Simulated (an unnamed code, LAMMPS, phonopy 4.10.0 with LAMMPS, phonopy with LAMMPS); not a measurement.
# AlH3 (Pm-3m): interatomic potentials against DFT phonons, part 2 of 3

How near do fitted potentials come to DFT for the vibrations of AlH3 (Pm-3m)?

unnamed code; DFT LDA, scalar-relativistic, plane waves, PAW (first level; the others are named where they enter).

So far. Step 4 (Relaxing the cell and atoms): Little changed from the start: no atom moved by 0.005 Å and no cell edge by 0.1 %. Step 5 (Tight relaxation): Little changed from the start: no atom moved by 0.005 Å and no cell edge by 0.1 %.

The structure was built from a prototype and need not be the compound's stable phase.

### Step 6. Linear response in the unnamed code

Linear response needs no supercell and no finite shift, so it serves as the reference. The response to a field is asked too, for the Born charges and infrared strengths. Its interpolated bands hold the LO-TO term, so only solved modes are compared with the displaced cells.

File input.yaml:

```yaml
crystal:
  lattice:
    - [3.3870441563, 0.0, 0.0]
    - [0.0, 3.3870441563, 0.0]
    - [0.0, 0.0, 3.3870441563]
  atoms:
    - { symbol: Al, position: [0.0, 0.0, 0.0] }
    - { symbol: H, position: [0.5, 0.0, 0.0] }
    - { symbol: H, position: [0.0, 0.5, 0.0] }
    - { symbol: H, position: [0.0, 0.0, 0.5] }
kpoints:
  mp_grid: { grid: [12, 12, 12] }
hamiltonian:
  xc: lda
scf:
  occupations: { method: fixed }
output:
  eigenvalues: true
phonons:
  method: dfpt
  qmesh: [2, 2, 2]
  temperatures: { t_max: 1000, t_step: 50 }
  qpath:
    path:
      - [[0.0, 0.0, 0.0], [0.0, 0.5, 0.0], [0.5, 0.5, 0.0], [0.0, 0.0, 0.0], [0.5, 0.5, 0.5], [0.0, 0.5, 0.0]]
      - [[0.5, 0.5, 0.5], [0.5, 0.5, 0.0]]
    npoints: 12
```

On the command line:

```sh
> dft run input.yaml --threads 2 --pin off --max-ram 5120MiB --backend cpu --events-out ev --progress --plain --runs-dir out
```

Numbers of over 12 decimals in the logs are rounded to 6 here.

Output:

```text
[...]
Crystal: 4 atoms, lattice volume = 38.856 Å³
Basis set: ecut = 420 eV, 751 PW (Γ), exchange–correlation on 48×48×48 points (8 copies of the dense FFT grid, shifted against one another)
Bands: 7, of which v1, the nominal top of the filled ones, is band 3 counted from 1 (2 counted from 0)
Symmetry: 48 space group operations
k-points: 84 of 1728
[...]
SCF iter   1: F=—  HF=-559.662450 eV  |F-HF|=—  |Δ(HF+E_count)|=         —  Δρ=1.25e-2  dr2=4.19e-2  ethr=1.77e-3  ⟨swp⟩=4.3  Hψ=4357  notcnv=0  defer=130
[...]
SCF iter   6: F=-559.645491 eV  HF=-559.645491 eV  |F-HF|=2.50e-12  |Δ(HF+E_count)|=  3.82e-10  Δρ=1.65e-7  dr2=4.96e-12  ethr=1.00e-12  ⟨swp⟩=5.4  Hψ=3635  notcnv=0
SCF 1 converged in 6 iterations: F = -559.645491 eV  dr2 = 4.96e-12
[...]
k-points: 196 of 1728 (irreducible under 8 space group operations, time reversal used)
[...]
SCF iter   3: F=-559.645491 eV  HF=-559.645491 eV  |F-HF|=4.55e-13  |Δ(HF+E_count)|=  1.14e-12  Δρ=7.81e-8  dr2=2.16e-12  ethr=1.00e-12  ⟨swp⟩=1.0  Hψ=3332  notcnv=0
SCF 2 converged in 3 iterations: F = -559.645491 eV  dr2 = 2.16e-12
DFPT response loops at Γ: preconditioner auto → none (the input reference at scf.mixing.eps_inf says where Resta's filter doesn't serve); β = 0.50; Broyden in place of MSR1
NSCF: frozen V_eff on 84 k-points
[...]
DFPT response loops at q = (0, 0, -0.5) (fractional): preconditioner auto → Resta (q_TF=auto, 1.998 Å⁻¹)  ε∞=11.9 (no band partly filled); β = 1.00, the filter's whole step (`scf.mixing.beta` (0.50) is not read by the response loops at its default; to damp them type it under 1.00, their step now; it binds the ground state too); Broyden in place of MSR1
[...]
SCF converged after 6 iterations
Free energy (F): -559.645491 eV
[...]
Internal energy: -559.645491 eV  (E = F + TS)
E sigma→0 (E₀):  -559.645491 eV
Fermi energy:    0.791420 eV
[...]
--- Band table (eV; the first three rows and the last of 84) ---
[...]
--- Phonons (Γ-DFPT): 3 representative perturbations + reference (Σ response iterations 10) ---
  ASR residual: 7.925e-5 → 0.000e0 eV/Å²; symmetrization residual: 1.092e-7 eV/Å²
  ASR residual per site (eV/Å²): 2.42e-5 7.92e-5 7.92e-5 7.92e-5
  Γ frequencies (cm⁻¹): 0.00 0.00 0.00 484.23 484.23 484.23 565.70 565.70 565.70 1906.20 1906.20 1906.20
  Unit cell's response to a homogeneous field, on a k mesh of 12×12×12: 1 representative field direction (Σ response iterations 6)
  ε∞ (high-frequency dielectric tensor):
        4.144720    -0.000000     0.000000
       -0.000000     4.144720     0.000000
        0.000000     0.000000     4.144720
  ε⁰ (static dielectric tensor): not given — the deck does not say what the cell's rigid motions are, and on a molecule in a box or a wire the rigid rotations would enter the sum over the modes at Γ. For a crystal or a slab, whose only rigid motions are the translations, set phonons.rigid_motions: translations.
  Born effective charges Z* (e; rows j = field, columns β = displacement):
    site 0:
         2.76263    0.00000   -0.00000
         0.00000    2.76263    0.00000
         0.00000    0.00000    2.76263
    site 1:
        -1.59219   -0.00000   -0.00000
         0.00000   -0.58522    0.00000
        -0.00000    0.00000   -0.58522
    site 2:
        -0.58522   -0.00000    0.00000
        -0.00000   -1.59219    0.00000
        -0.00000    0.00000   -0.58522
    site 3:
        -0.58522   -0.00000    0.00000
         0.00000   -0.58522    0.00000
         0.00000    0.00000   -1.59219
  Z* charge neutrality: 1.205e-6 e pre-enforcement
  k-mesh period / interband length: 40.6 Å / 1.81 Å = 22.42 at k = (-0.5000, -0.5000, -0.5000), direct gap 3.617 eV — 14 or more, which is no proof of convergence
  optical modes at Γ without the LO–TO term, one row a degenerate level:
      ω (cm⁻¹)  modes    IR ((D/Å)²/amu)
        484.23      3            88.4043
        565.70      3             0.0000
       1906.20      3           152.2704
  optical modes at Γ + LO–TO along q̂ = [1.0000, 0.0000, 0.0000]:
      ω (cm⁻¹)  modes    IR ((D/Å)²/amu)
        484.23      2            58.9362
        565.70      3             0.0000
        744.85      1            19.4895
       1906.20      2           101.5136
       2091.83      1            60.7355
  optical modes at Γ + LO–TO along q̂ = [0.0000, 1.0000, 0.0000]:
      ω (cm⁻¹)  modes    IR ((D/Å)²/amu)
        484.23      2            58.9362
        565.70      3             0.0000
        744.85      1            19.4895
       1906.20      2           101.5136
       2091.83      1            60.7355
  optical modes at Γ + LO–TO along q̂ = [0.0000, 0.0000, 1.0000]:
      ω (cm⁻¹)  modes    IR ((D/Å)²/amu)
        484.23      2            58.9362
        565.70      3             0.0000
        744.85      1            19.4895
       1906.20      2           101.5136
       2091.83      1            60.7355
--- Phonons (arbitrary-q DFPT): 4 irreducible q on the 2×2×2 mesh ---
  q = [0.0000, 0.0000, 0.0000] (star 1, of the zone-centre solve; hermiticity 1.70e-8, symmetrization 3.84e-15): -0.00 0.00 0.00 484.23 484.23 484.23 565.70 565.70 565.70 1906.20 1906.20 1906.20
  q = [0.0000, 0.0000, -0.5000] (star 3, 7 solved perturbations in 2107 linear systems a pass and spin channel, the states on 343 of 1728 k-point pairs; hermiticity 1.33e-8, symmetrization 1.55e-11): 140.08 140.08 357.07 532.10 532.10 579.33 579.33 600.72 755.75 1914.16 1914.16 2070.73
[...]
sum rule: each row above includes the acoustic sum rule's correction from the zone centre's row sums; it moved no ω² by more than (4.62 cm⁻¹)²
  mesh force constants: q→R imaginary residual 2.55e-43; ASR residual 7.925e-5 → 0.000e0 eV/Å²; symmetrization residual 1.954e-14 eV/Å²
  interpolated dispersion: 75 rows × 12 modes
  density of states and harmonic sums: on the 18×18×18 q-mesh, interpolated from the force constants of a 2×2×2 supercell (with the dipole–dipole term)
  largest difference from the sums on the solved wave vectors: F 9.42e-2 eV, S 1.56e-4 and C_V 6.76e-5 eV/K
  zero-point energy: 0.610225 eV/cell   skipped modes (ω ≤ 0): 111, of them read as no rigid motion or as one in doubt: 108 (4.167e-1 modes/cell left out, lowest -347.43 cm⁻¹)   left out of the sums: 3.48e-2 of the cell's modes: C_V's classical limit lies that fraction below 3 k_B per atom; for a crystal, a wire or a layer, F and S can be off by more, and a phonons.interpolated_qmesh denser along its periods is the remedy for the sampling
```

Run time: 36 s. Hardware: 2 threads of Intel Xeon at 2.60GHz (Ice Lake), shared host; peak memory 0.61 GiB.

Numbers from this step:

```
sum-rule residual before enforcement                               : 7.92e-5 eV/Å²
miss of the charge sum rule                                        : 1.21e-6 e
lowest frequency on the path                                       : -347.4 cm⁻¹
share of modes beyond 3i cm⁻¹ on the dense interpolated mesh       : 0.0377
highest optical zone-centre mode (no LO-TO term)                   : 1906 cm⁻¹
lowest optical zone-centre mode                                    : 484.2 cm⁻¹
mean high-frequency dielectric constant                            : 4.145
largest Born charge in size (third of the trace)                   : 2.763 e
highest mode moved by the LO-TO term                               : 2092 cm⁻¹
lowest mode on the q mesh (acoustic ones at the zone centre apart) : -347.4 cm⁻¹
```

Frequencies (cm⁻¹) at each irreducible wavevector; negative means imaginary. Frequencies by wavevector:

```
 q (fractions)  star  mode 1  mode 2  mode 3  mode 4  mode 10  mode 11  mode 12
         0 0 0     1       0       0       0   484.2     1906     1906     1906
      0 0 -0.5     3   140.1   140.1   357.1   532.1     1914     1914     2071
   0 -0.5 -0.5     3  -345.6   180.2     382     382     1564     1922     2134
-0.5 -0.5 -0.5     1  -347.4  -347.4  -347.4   435.4     1638     1638     2185
```

No LO-TO term; unit eigenvectors of the mass-weighted matrix. The modes at Γ (shares of kinetic energy by element, %):

```csv
mode,frequency (cm⁻¹),symmetry,Al %,H %
1,0.0,T1u,90,10
2,0.0,T1u,90,10
3,0.0,T1u,90,10
4,484.2,T1u,8,92
5,484.2,T1u,8,92
6,484.2,T1u,8,92
7,565.7,T2u,0,100
8,565.7,T2u,0,100
9,565.7,T2u,0,100
10,1906.2,T1u,2,98
11,1906.2,T1u,2,98
12,1906.2,T1u,2,98
```

Displacements in mode 5 (484.2 cm⁻¹), the largest set to 1:
```
Al1  0.00 -0.08  0.04
H2   0.00  1.00 -0.45
H3   0.00  0.18 -0.45
H4   0.00  1.00 -0.08
```

Displacements in mode 12 (1906.2 cm⁻¹), the largest set to 1:
```
Al1  0.00  0.00 -0.03
H2   0.00  0.00 -0.12
H3   0.00 -0.02 -0.12
H4   0.00  0.00  1.00
```

Transverse modes. Lines of the infrared spectrum (strongest = 100):

| position (cm⁻¹) | label | IR intensity ((D/Å)²/amu), degenerate modes summed, relative |
| --- | --- | --- |
| 484 | T1u | 58 |
| 566 | T2u | 0.0 |
| 1906 | T1u | 100 |

The lowest mode on the 2×2×2 mesh, acoustic ones at Γ apart, is imaginary, 347i cm⁻¹.

### Step 7. The level's own cell, LAMMPS EAM (Angelo, NiAlH)

A level has its own equilibrium cell, which is sought here. A fitted potential has no electrons, so forces cost next to nothing and the supercell can be larger; its curvature is only as good as its fit.

This step: EAM (Angelo, NiAlH) interatomic potential (LAMMPS 22 Jul 2025).

File relax.py:

```python
import os
import numpy as np
from ase.io import read, write
from ase.calculators.lammpslib import LAMMPSlib
from ase.constraints import FixSymmetry
from ase.optimize import BFGS
from ase.filters import FrechetCellFilter

def calculator(label):
    return LAMMPSlib(lmpcmds=['pair_style eam/alloy', 'pair_coeff * * NiAlH_jea.eam.alloy Al H'],
                     atom_types={'Al': 1, 'H': 2}, lammps_header=['units metal', 'atom_style atomic', 'atom_modify map array sort 0 0'], log_file=label + '.lammps', keep_alive=True)

atoms = read('POSCAR')
atoms.set_constraint(FixSymmetry(atoms, symprec=1e-3))
atoms.calc = calculator('relax')
opt = BFGS(FrechetCellFilter(atoms), trajectory='relax.traj')
if not opt.run(fmax=0.002, steps=80):
    raise RuntimeError('relaxation not converged')
print('cell', atoms.cell.cellpar().round(4), 'volume per atom', round(atoms.get_volume() / len(atoms), 4))
```

File POSCAR:

```
Al H 
 1.0000000000000000
     3.3870441562904023    0.0000000000000000    0.0000000000000000
     0.0000000000000000    3.3870441562904023    0.0000000000000000
     0.0000000000000000    0.0000000000000000    3.3870441562904023
 Al  H  
   1   3
Direct
 -0.0000000000000000 -0.0000000000000000  0.0000000000000000
  0.5000000000000000 -0.0000000000000000 -0.0000000000000000
  0.0000000000000000  0.5000000000000000  0.0000000000000000
  0.0000000000000000  0.0000000000000000  0.5000000000000000
```

On the command line:

```sh
> python relax.py
```

Output:

```text
[clock times left out]
Step          Energy          fmax
BFGS:    0       -7.858772        0.595456
BFGS:    1       -7.873846        0.585847
BFGS:    2       -8.150858        0.325462
BFGS:    3       -8.256116        0.036172
BFGS:    4       -8.257802        0.009401
BFGS:    5       -8.257937        0.000924
cell [ 3.7831  3.7831  3.7831 90.     90.     90.    ] volume per atom 13.5353
```

The steps of the relaxation:

```csv
step,energy less that of the first step (eV),volume (Å³)
1,0.0000,38.86
2,-0.0151,39.11
3,-0.2921,45.43
4,-0.3973,52.79
5,-0.3990,53.79
6,-0.3992,54.14
```

```csv
"conventional cell, symmetrised",before,after,change
a (Å),3.387,3.783,+11.7 %
b (Å),3.387,3.783,+11.7 %
c (Å),3.387,3.783,+11.7 %
volume (Å³/atom),9.71,13.54,+39.3 %
```

The relaxed structure:

```
Al H
1.0
     3.78305    0.00000    0.00000
     0.00000    3.78305    0.00000
     0.00000    0.00000    3.78305
Al H
1 3
Direct
  0.00000 0.00000 0.00000
  0.50000 0.00000 0.00000
  0.00000 0.50000 0.00000
  0.00000 0.00000 0.50000
```

Numbers from this step:

```
volume per atom : 13.54 Å³
```

Its volume is 39.3 % above that of the first level.

### Step 8. Displaced cells, LAMMPS EAM (Angelo, NiAlH) (own cell)

Moving one atom of a 3×3×3 supercell by 0.01 Å and reading all forces gives a row of force constants; symmetry keeps the number of cells small.

File forces.py:

```python
import os
import numpy as np
from ase.io import read, write
from ase.calculators.lammpslib import LAMMPSlib
from glob import glob

def calculator(label):
    return LAMMPSlib(lmpcmds=['pair_style eam/alloy', 'pair_coeff * * NiAlH_jea.eam.alloy Al H'],
                     atom_types={'Al': 1, 'H': 2}, lammps_header=['units metal', 'atom_style atomic', 'atom_modify map array sort 0 0'], log_file=label + '.lammps', keep_alive=True)

forces = []
for name in sorted(glob('POSCAR-*')):
    atoms = read(name, format='vasp')
    atoms.calc = calculator(name.replace('POSCAR', 'disp'))
    forces.append(atoms.get_forces())
    print(name, 'energy', round(atoms.get_potential_energy(), 6), 'eV  largest force', round(float(abs(forces[-1]).max()), 5), 'eV/A', flush=True)
np.save('forces.npy', np.array(forces))
```

File POSCAR:

```
Al H 
 1.0000000000000000
     3.7830534000000009    0.0000000000000000    0.0000000000000000
     0.0000000000000000    3.7830534000000009    0.0000000000000000
     0.0000000000000000    0.0000000000000000    3.7830534000000009
 Al  H  
   1   3
Direct
  0.0000000000000000  0.0000000000000000  0.0000000000000000
  0.5000000000000000  0.0000000000000000  0.0000000000000000
  0.0000000000000000  0.5000000000000000  0.0000000000000000
  0.0000000000000000  0.0000000000000000  0.5000000000000000
```

File displace.py:

```python
import phonopy
from phonopy.interface.calculator import read_crystal_structure, write_supercells_with_displacements

cell, info = read_crystal_structure('POSCAR', interface_mode='vasp')
ph = phonopy.Phonopy(cell, supercell_matrix=[3, 3, 3], primitive_matrix='P')
ph.generate_displacements(distance=0.01)
write_supercells_with_displacements('vasp', ph.supercell, ph.supercells_with_displacements)
ph.save('phonopy_disp.yaml')
print(len(ph.supercells_with_displacements), 'displaced supercells of', len(ph.supercell), 'atoms')
```

On the command line:

```sh
> python displace.py
> python forces.py
```

Output:

```text
POSCAR-001 energy -222.964236 eV  largest force 0.01152 eV/A
POSCAR-002 energy -222.964234 eV  largest force 0.01762 eV/A
```

The largest force components lie between 0.012 and 0.018 eV/Å.

### Step 9. Force constants by phonopy, LAMMPS EAM (Angelo, NiAlH) (own cell)

Forces over shifts give the constants, symmetry fills in the rest, and the drift of the forces is removed so that the acoustic modes vanish at Γ. Only wavevectors that fit the supercell are exact.

File phonons.py:

```python
import numpy as np
import phonopy

ph = phonopy.load('phonopy_disp.yaml', produce_fc=False, is_nac=False)
f = np.load('forces.npy')
ph.forces = f - f.mean(axis=1, keepdims=True)
ph.produce_force_constants()
ph.symmetrize_force_constants()
ph.run_mesh([3, 3, 3], is_gamma_center=True)
for q, w, x in zip(ph.mesh.qpoints, ph.mesh.weights, ph.mesh.frequencies):
    print('q', np.round(q, 4), 'weight', w, 'THz', np.round(x, 3))
ph.run_mesh([15, 15, 15], is_gamma_center=True)
ph.run_thermal_properties(temperatures=[100, 300], cutoff_frequency=0.05)
for t, F, S, C in zip(*ph.thermal_properties.thermal_properties):
    print(f'T {t:.0f} K  F {F:.3f} kJ/mol  S {S:.3f} J/K/mol  Cv {C:.3f} J/K/mol')
```

On the command line:

```sh
> python phonons.py
```

Output:

```text
q [0. 0. 0.] weight 1 THz [-6.228 -6.228 -6.228 -4.99  -4.99  -4.99  -0.     0.     0.    24.52
 24.52  24.52 ]
q [0.3333 0.     0.    ] weight 6 THz [-6.24  -5.831 -5.831 -4.99  -4.93  -4.93  -2.433 -2.433  4.245 24.415
 24.415 24.995]
q [0.3333 0.3333 0.    ] weight 12 THz [-8.522 -5.709 -5.59  -5.35  -4.915 -3.569  3.137  4.297  5.37  23.098
 24.309 26.722]
q [0.3333 0.3333 0.3333] weight 8 THz [-8.536 -8.536 -8.468  1.312  3.729  3.729  5.206  5.206  5.593 23.067
 23.067 28.355]
T 100 K  F 16.729 kJ/mol  S 15.833 J/K/mol  Cv 19.461 J/K/mol
T 300 K  F 10.489 kJ/mol  S 43.971 J/K/mol  Cv 33.457 J/K/mol
```

Worked out from the results:

```
share of modes beyond 3i cm⁻¹ on the dense interpolated mesh       : 0.483
lowest frequency on the path                                       : -311.7 cm⁻¹
highest optical zone-centre mode (no LO-TO term)                   : 817.9 cm⁻¹
lowest optical zone-centre mode                                    : -207.8 cm⁻¹
lowest mode on the q mesh (acoustic ones at the zone centre apart) : -284.7 cm⁻¹
```

No LO-TO term; unit eigenvectors of the mass-weighted matrix. Modes at Γ, with each element's share of the kinetic energy (negative means imaginary):

| mode | frequency (cm⁻¹) | symmetry | Al % | H % |
| --- | --- | --- | --- | --- |
| 1 | -207.7 | T1u | 8 | 92 |
| 2 | -207.7 | T1u | 8 | 92 |
| 3 | -207.7 | T1u | 8 | 92 |
| 4 | -166.4 | T2u | 0 | 100 |
| 5 | -166.4 | T2u | 0 | 100 |
| 6 | -166.4 | T2u | 0 | 100 |
| 7 | 0.0 | T1u | 90 | 10 |
| 8 | 0.0 | T1u | 90 | 10 |
| 9 | 0.0 | T1u | 90 | 10 |
| 10 | 817.9 | T1u | 2 | 98 |
| 11 | 817.9 | T1u | 2 | 98 |
| 12 | 817.9 | T1u | 2 | 98 |

Displacements in mode 1 (-207.7 cm⁻¹), the largest set to 1:
```
Al1  0.00  0.00 -0.08
H2   0.00  0.05  1.00
H3  -0.01  0.01  1.00
H4  -0.01  0.05  0.14
```

Displacements in mode 10 (817.9 cm⁻¹), the largest set to 1:
```
Al1  0.00  0.00 -0.03
H2   0.00  0.01 -0.10
H3   0.00 -0.06 -0.10
H4   0.00  0.01  1.00
```

Frequencies (cm⁻¹) at each irreducible wavevector; negative means imaginary. Frequencies by wavevector:

```csv
q (fractions),star,mode 1,mode 2,mode 3,mode 4,mode 10,mode 11,mode 12
0 0 0,1,-207.8,-207.8,-207.8,-166.4,817.9,817.9,817.9
0.3333 0 0,6,-208.1,-194.5,-194.5,-166.4,814.4,814.4,833.7
0.3333 0.3333 0,12,-284.2,-190.4,-186.4,-178.5,770.5,810.9,891.4
0.3333 0.3333 0.3333,8,-284.7,-284.7,-282.5,43.77,769.4,769.4,945.8
```

Phonopy, no LO-TO term. Phonon branches along the path, in cm⁻¹:

```
    point  branch 1  branch 2  branch 3  branch 4  branch 9  branch 10  branch 11  branch 12
        Γ      -208      -208      -208      -166         0        818        818        818
  halfway      -207      -199      -199      -166       116        816        816        828
        X      -210      -190      -190      -166       162        813        813        840
  halfway      -279      -189      -188      -179       187        774        811        888
        M      -312      -186      -186      -163       210        754        808        917
  halfway      -256      -193      -189      -186       135        786        813        866
        Γ      -208      -208      -208      -166         0        818        818        818
  halfway      -257      -257      -250      -125       142        785        785        903
        R      -312      -312      -312       180       210        754        754        988
  halfway      -280      -277      -255       -85       198        768        784        929
        X      -210      -190      -190      -166       162        813        813        840
jump to R      -312      -312      -312       180       210        754        754        988
  halfway      -312      -278      -278        78       210        754        776        958
        M      -312      -186      -186      -163       210        754        808        917
```

The phonon density of states has structure finer than the step of the table below, so its rows give means over 50 cm⁻¹, whole bins alone (the curve runs from -320 to 1026 cm⁻¹). Peaks (cm⁻¹: height): Al -91.9: 0.0101, 162.2: 0.0152; H -210.4: 0.0301, 196.1: 0.0137, 805.9: 0.0345.

Phonopy on the run's constants, 15x15x15 mesh, Gaussian sigma 9.6 cm-1. Phonon density of states against wavenumber; means over each step; values in 1/cm⁻¹/cell:

```csv
wavenumber (cm⁻¹),Al,H
-250,6.8e-4,0.0216
-200,0.00238,0.0266
-150,0.00419,0.0171
-100,0.00906,0.00788
-50,0.00736,0.00412
0,0.00147,7.4e-4
50,0.00564,0.00346
100,0.00955,0.00618
150,0.0136,0.00914
200,0.00531,0.0101
250,3.5e-5,1.9e-4
300,0,0
350,0,0
400,0,0
450,0,0
500,0,0
550,0,0
600,0,0
650,0,0
700,0,6.6e-6
750,6.7e-5,0.0112
800,4.6e-4,0.0274
850,7.8e-5,0.00733
900,2.9e-5,0.00876
950,4.1e-6,0.00417
1000,0,4.2e-4
```

The thermal lines of the log leave the imaginary modes out and are not taken as results.

The highest optical mode at Γ goes from 1906 cm⁻¹ in the first level to 818 cm⁻¹, in a cell 39.3 % larger, which alone would push it that way. The lowest mode on the 3×3×3 mesh, acoustic ones at Γ apart, is imaginary, 285i cm⁻¹.

(Part 2 of 3 ends here.)

[Host names and launcher messages were left out of these logs when they were recorded.]

[Logs are printed without paths, hosts, clocks, repeated set-up lines and the standing remarks that a program may print on its own settings, such as how far it seeks lower states.]

[Hosts, paths, dates, database ids (printed as entryN), source tags and the programs' standing remarks are cut or masked in the printed files.]
